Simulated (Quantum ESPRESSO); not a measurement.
# AlN: band edges, effective masses and transport

Wanted: the gap, valleys, effective masses and constant-relaxation-time transport of AlN.

Calculated with Quantum ESPRESSO 7.5; DFT PBEsol, scalar-relativistic, plane waves, GBRV ultrasoft pseudopotentials.

The structure was built from a prototype and need not be the compound's stable phase.

## Step 1: Set-up

The structure is cubic, space group F-43m (No. 216). The conventional cell has a = 4.380 Å, b = 4.380 Å, c = 4.380 Å, α = 90.00°, β = 90.00°, γ = 90.00°. Al has 4 N at 1.90 Å nearest. N has 4 Al at 1.90 Å nearest. Farther neighbours and most contacts between anions are not listed.

## Step 2: A first look on a coarse mesh

A cheap first run: it tells metal from semiconductor and sets the mesh and the occupations of what follows.

The input, probe.in:

```
 &control
    calculation='scf',
    prefix='x',
    outdir='./tmp',
    pseudo_dir='./pseudo',
    tprnfor=.true.,
    tstress=.true.,
    verbosity='high',
 /
 &system
    ibrav=0,
    nat=2,
    ntyp=2,
    ecutwfc=45.0,
    ecutrho=270.0,
    occupations='smearing',
    smearing='gaussian',
    degauss=0.01,
 /
 &electrons
    conv_thr=1.0d-07,
    mixing_beta=0.7,
    electron_maxstep=100,
 /
ATOMIC_SPECIES
 Al     26.9815  Al.upf
 N      14.0070  N.upf
CELL_PARAMETERS angstrom
     0.000000000    2.190000000    2.190000000
     2.190000000    0.000000000    2.190000000
     2.190000000    2.190000000    0.000000000
ATOMIC_POSITIONS crystal
 Al     0.000000000   0.000000000   0.000000000
 N      0.250000000   0.250000000   0.250000000
K_POINTS automatic
 8 8 8 0 0 0
```

The run is started by

```bash
$ OMP_NUM_THREADS=1 mpirun -n 4 pw.x -nk 4 -in probe.in > probe.out
```

The log of the run:

```text
Program PWSCF v.7.5

     This program is part of the open-source Quantum ESPRESSO suite
     for quantum simulation of materials; please cite
         "P. Giannozzi et al., J. Phys.:Condens. Matter 21 395502 (2009);
         "P. Giannozzi et al., J. Phys.:Condens. Matter 29 465901 (2017);
         "P. Giannozzi et al., J. Chem. Phys. 152 154105 (2020);
     in publications or presentations arising from this work. More details at

     Message from routine setup:
     using ibrav=0 with symmetry is DISCOURAGED, use correct ibrav instead

     G-vector sticks info
     --------------------
     sticks:   dense  smooth     PW     G-vecs:    dense   smooth      PW
     Sum         649     433    139                10777     5817    1067

     Using Slab Decomposition

     bravais-lattice index     =            0
     lattice parameter (alat)  =       5.8527  a.u.
     unit-cell volume          =     141.7617 (a.u.)^3
     number of atoms/cell      =            2
     number of atomic types    =            2
     number of electrons       =         8.00
     number of Kohn-Sham states=            8
     kinetic-energy cutoff     =      45.0000  Ry
     charge density cutoff     =     270.0000  Ry
     scf convergence threshold =      1.0E-07
     mixing beta               =       0.7000
     number of iterations used =            8  plain     mixing
     Exchange-correlation= SLA  PW   PSX  PSC
                           (   1   4  10   8   0   0   0)

     celldm(1)=   5.852723  celldm(2)=   0.000000  celldm(3)=   0.000000
     celldm(4)=   0.000000  celldm(5)=   0.000000  celldm(6)=   0.000000

     crystal axes: (cart. coord. in units of alat)
               a(1) = (   0.000000   0.707107   0.707107 )
               a(2) = (   0.707107   0.000000   0.707107 )
               a(3) = (   0.707107   0.707107   0.000000 )

     reciprocal axes: (cart. coord. in units 2 pi/alat)
               b(1) = ( -0.707107  0.707107  0.707107 )
               b(2) = (  0.707107 -0.707107  0.707107 )
               b(3) = (  0.707107  0.707107 -0.707107 )

     PseudoPot. # 1 for Al read from file:
     ./pseudo/Al.upf
     Pseudo is Ultrasoft + core correction, Zval =  3.0
     Using radial grid of  893 points,  3 beta functions with:
                l(1) =   0
                l(2) =   1
                l(3) =   2
     Q(r) pseudized with  8 coefficients,  rinner =    0.900   0.900   0.900
                                                       0.900   0.900

     PseudoPot. # 2 for N  read from file:
     ./pseudo/N.upf
     Pseudo is Ultrasoft + core correction, Zval =  5.0
     Using radial grid of  729 points,  4 beta functions with:
                l(1) =   0
                l(2) =   0
                l(3) =   1
                l(4) =   1
     Q(r) pseudized with  8 coefficients,  rinner =    0.900   0.900   0.900

     atomic species   valence    mass     pseudopotential
     Al                3.00    26.98150     Al( 1.00)
     N                 5.00    14.00700     N ( 1.00)

     24 Sym. Ops. (no inversion) found

                                    s                        frac. trans.

      isym =  1     identity

 cryst.   s( 1) = (     1          0          0      )
                  (     0          1          0      )
                  (     0          0          1      )

 cart.    s( 1) = (  1.0000000 -0.0000000  0.0000000 )
                  ( -0.0000000  1.0000000  0.0000000 )
                  ( -0.0000000  0.0000000  1.0000000 )

      isym =  2     180 deg rotation - cart. axis [0,0,1]

 cryst.   s( 2) = (     0          1         -1      )
                  (     1          0         -1      )
                  (     0          0         -1      )

 cart.    s( 2) = ( -1.0000000  0.0000000  0.0000000 )
                  (  0.0000000 -1.0000000  0.0000000 )
                  (  0.0000000 -0.0000000  1.0000000 )

      isym =  3     180 deg rotation - cart. axis [0,1,0]

 cryst.   s( 3) = (     0         -1          1      )
                  (     0         -1          0      )
                  (     1         -1          0      )

 cart.    s( 3) = ( -1.0000000 -0.0000000 -0.0000000 )
                  (  0.0000000  1.0000000 -0.0000000 )
                  (  0.0000000  0.0000000 -1.0000000 )

      isym =  4     180 deg rotation - cart. axis [1,0,0]

 cryst.   s( 4) = (    -1          0          0      )
                  (    -1          0          1      )
                  (    -1          1          0      )

 cart.    s( 4) = (  1.0000000  0.0000000 -0.0000000 )
                  ( -0.0000000 -1.0000000 -0.0000000 )
                  ( -0.0000000 -0.0000000 -1.0000000 )

      isym =  5     120 deg rotation - cart. axis [-1,-1,-1]

 cryst.   s( 5) = (     0          0          1      )
[...]
cart.    s( 5) = (  0.0000000  1.0000000 -0.0000000 )
[...]
isym =  6     120 deg rotation - cart. axis [-1,1,1]

 cryst.   s( 6) = (     1         -1          0      )
[...]
cart.    s( 6) = ( -0.0000000 -1.0000000 -0.0000000 )
[...]
isym =  7     120 deg rotation - cart. axis [1,1,-1]

 cryst.   s( 7) = (    -1          1          0      )
[...]
cart.    s( 7) = ( -0.0000000  1.0000000  0.0000000 )
[...]
isym =  8     120 deg rotation - cart. axis [1,-1,1]

 cryst.   s( 8) = (     0          0         -1      )
[...]
cart.    s( 8) = (  0.0000000 -1.0000000  0.0000000 )
[...]
isym =  9     120 deg rotation - cart. axis [1,1,1]

 cryst.   s( 9) = (     0          1          0      )
[...]
cart.    s( 9) = ( -0.0000000  0.0000000  1.0000000 )
[...]
isym = 10     120 deg rotation - cart. axis [-1,1,-1]

 cryst.   s(10) = (    -1          0          1      )
[...]
cart.    s(10) = (  0.0000000 -0.0000000  1.0000000 )
[...]
isym = 11     120 deg rotation - cart. axis [1,-1,-1]

 cryst.   s(11) = (     1          0         -1      )
[...]
cart.    s(11) = (  0.0000000  0.0000000 -1.0000000 )
[...]
isym = 12     120 deg rotation - cart. axis [-1,-1,1]

 cryst.   s(12) = (     0         -1          0      )
[...]
cart.    s(12) = ( -0.0000000 -0.0000000 -1.0000000 )
[...]
isym = 13     inv. 180 deg rotation - cart. axis [1,1,0]

 cryst.   s(13) = (     1          0         -1      )
[...]
k = 0.3536 0.1768-0.1768 (   724 PWs)   bands (ev):

    -6.6295   2.2962   5.9317   6.0132  13.7167  16.3340  18.1525  18.9910

     occupation numbers
     1.0000   1.0000   1.0000   1.0000   0.0000   0.0000   0.0000   0.0000

          k =-0.2652-0.4419 0.4419 (   722 PWs)   bands (ev):

[...]
occupation numbers
[...]
k =-0.1768-0.3536 0.3536 (   730 PWs)   bands (ev):

[...]
occupation numbers
[...]
k =-0.0884-0.2652 0.2652 (   730 PWs)   bands (ev):

[...]
occupation numbers
[...]
k = 0.0000-0.1768 0.1768 (   706 PWs)   bands (ev):

[...]
occupation numbers
[...]
k = 0.3536 0.0000 0.0000 (   713 PWs)   bands (ev):

[...]
occupation numbers
[...]
k = 0.4419 0.0884-0.0884 (   722 PWs)   bands (ev):

[...]
occupation numbers
[...]
k =-0.1768-0.5303 0.5303 (   713 PWs)   bands (ev):

[...]
occupation numbers
[...]
k =-0.0884-0.4419 0.4419 (   718 PWs)   bands (ev):

[...]
occupation numbers
[...]
k = 0.0000-0.3536 0.3536 (   716 PWs)   bands (ev):

[...]
k = 0.5303-0.0000 0.0000 (   725 PWs)   bands (ev):

[...]
k =-0.0884-0.6187 0.6187 (   726 PWs)   bands (ev):

[...]
k = 0.0000-0.5303 0.5303 (   718 PWs)   bands (ev):

[...]
k =-0.7071 0.0000 0.0000 (   740 PWs)   bands (ev):

[...]
k = 0.3536 0.1768 0.0000 (   723 PWs)   bands (ev):

[...]
occupation numbers
[...]
k =-0.2652-0.4419 0.6187 (   725 PWs)   bands (ev):

[...]
occupation numbers
[...]
k =-0.1768-0.3536 0.5303 (   722 PWs)   bands (ev):

[...]
occupation numbers
[...]
k =-0.1768-0.5303 0.7071 (   728 PWs)   bands (ev):

[...]
occupation numbers
[...]
k =-0.0884-0.4419 0.6187 (   719 PWs)   bands (ev):

    -5.5291   2.3215   3.6078   4.8750  12.4536  16.9836  18.6260  19.9129

     occupation numbers
     1.0000   1.0000   1.0000   1.0000   0.0000   0.0000   0.0000   0.0000

          k = 0.0000-0.3536 0.5303 (   720 PWs)   bands (ev):

    -5.6456   2.3534   3.4346   5.2603  13.1772  16.7458  18.3732  19.7154

     occupation numbers
     1.0000   1.0000   1.0000   1.0000   0.0000   0.0000   0.0000   0.0000

          k =-0.7071 0.1768-0.0000 (   730 PWs)   bands (ev):

    -5.4303   2.1559   4.3249   4.4214  11.2150  16.1843  19.9241  20.4181

     occupation numbers
     1.0000   1.0000   1.0000   1.0000   0.0000   0.0000   0.0000   0.0000

          k =-0.7071 0.3536 0.0000 (   724 PWs)   bands (ev):

    -5.3990   2.9334   3.2878   4.0042  12.7071  17.9889  18.5134  18.6401

     occupation numbers
     1.0000   1.0000   1.0000   1.0000   0.0000   0.0000   0.0000   0.0000

     the Fermi energy is     9.0817 ev

!    total energy              =     -26.96824825 Ry
     estimated scf accuracy    <       0.00000004 Ry
     smearing contrib. (-TS)   =      -0.00000000 Ry
     internal energy E=F+TS    =     -26.96824825 Ry

     The total energy is F=E-TS. E is the sum of the following terms:
     one-electron contribution =      -1.04565776 Ry
     hartree contribution      =       5.59898755 Ry
     xc contribution           =      -9.78140886 Ry
     ewald contribution        =     -21.74016919 Ry

     convergence has been achieved in   7 iterations

     Forces acting on atoms (cartesian axes, Ry/au):

     atom    1 type  1   force =     0.00000000    0.00000000   -0.00000000
     atom    2 type  2   force =     0.00000000   -0.00000000    0.00000000
     The non-local contrib.  to forces
     atom    1 type  1   force =    -0.00000000   -0.00000000    0.00000000
     atom    2 type  2   force =    -0.00000000    0.00000000   -0.00000000
     The ionic contribution  to forces
     atom    1 type  1   force =     0.00000000    0.00000000    0.00000000
     atom    2 type  2   force =    -0.00000000    0.00000000   -0.00000000
     The local contribution  to forces
     atom    1 type  1   force =    -0.00000000   -0.00000000   -0.00000000
     atom    2 type  2   force =     0.00000000    0.00000000    0.00000000
     The core correction contribution to forces
     atom    1 type  1   force =     0.00000000   -0.00000000   -0.00000000
     atom    2 type  2   force =     0.00000000    0.00000000    0.00000000
     The Hubbard contrib.    to forces
     atom    1 type  1   force =     0.00000000    0.00000000    0.00000000
     atom    2 type  2   force =     0.00000000    0.00000000    0.00000000
     The SCF correction term to forces
     atom    1 type  1   force =    -0.00000000   -0.00000000   -0.00000000
     atom    2 type  2   force =    -0.00000000   -0.00000000   -0.00000000

     Total force =     0.000000     Total SCF correction =     0.000000

     Computing stress (Cartesian axis) and pressure

          total   stress  (Ry/bohr**3)                   (kbar)     P=       -0.33
  -0.00000221   0.00000000  -0.00000000           -0.33        0.00       -0.00
   0.00000000  -0.00000221  -0.00000000            0.00       -0.33       -0.00
  -0.00000000  -0.00000000  -0.00000221           -0.00       -0.00       -0.33

     kinetic stress (kbar)   8968.96      0.00     -0.00
                                0.00   8968.96      0.00
                               -0.00      0.00   8968.96

     local   stress (kbar)  -3643.72      0.00      0.00
                                0.00  -3643.72      0.00
                                0.00      0.00  -3643.72

     nonloc. stress (kbar)   2693.62     -0.00      0.00
                               -0.00   2693.62     -0.00
                                0.00      0.00   2693.62

     hartree stress (kbar)   1936.68     -0.00     -0.00
                               -0.00   1936.68     -0.00
                               -0.00     -0.00   1936.68

     exc-cor stress (kbar)    610.11      0.00     -0.00
                                0.00    610.11     -0.00
                               -0.00     -0.00    610.11

     corecor stress (kbar)  -3046.10      0.00      0.00
                                0.00  -3046.10      0.00
                                0.00      0.00  -3046.10

     ewald   stress (kbar)  -7519.87      0.00      0.00
                                0.00  -7519.87      0.00
                                0.00      0.00  -7519.87

     hubbard stress (kbar)      0.00      0.00      0.00
                                0.00      0.00      0.00
                                0.00      0.00      0.00

     DFT-D   stress (kbar)      0.00      0.00      0.00
[...]
XDM     stress (kbar)      0.00      0.00      0.00
[...]
dft-nl  stress (kbar)      0.00      0.00      0.00
                                0.00      0.00      0.00
                                0.00      0.00      0.00

     TS-vdW  stress (kbar)      0.00      0.00      0.00
                                0.00      0.00      0.00
                                0.00      0.00      0.00

     MDB     stress (kbar)      0.00      0.00      0.00
                                0.00      0.00      0.00
                                0.00      0.00      0.00

     3D-RISM stress (kbar)      0.00      0.00      0.00
                                0.00      0.00      0.00
                                0.00      0.00      0.00

     Writing all to output data dir ./tmp/x.save/ :
     XML data file, charge density, pseudopotentials, collected wavefunctions

   JOB DONE.
```

Wall time 1.5 s (4 MPI ranks of Arm Neoverse V1, shared host); peak memory 0.08 GiB.

This step gave:

```
free energy                  : -366.9217 eV
energy per atom              : -183.4609 eV
volume per atom              : 10.50 Å³
pressure                     : -0.033 GPa
gap on the ground-state mesh : 3.176 eV
```

The cell starts near rest (0.0 GPa), and the mesh shows a gap of 3.18 eV.

[end of part 1 of 5]

[Launcher and loader lines and one remark on files are left out of these logs.]

[Logs are printed without paths, hosts, clocks, repeated set-up lines and the standing remarks that a program may print on its own settings, such as how far it seeks lower states.]

[Hosts, paths, dates, database ids (printed as entryN), source tags and the programs' standing remarks are cut or masked in the printed files.]
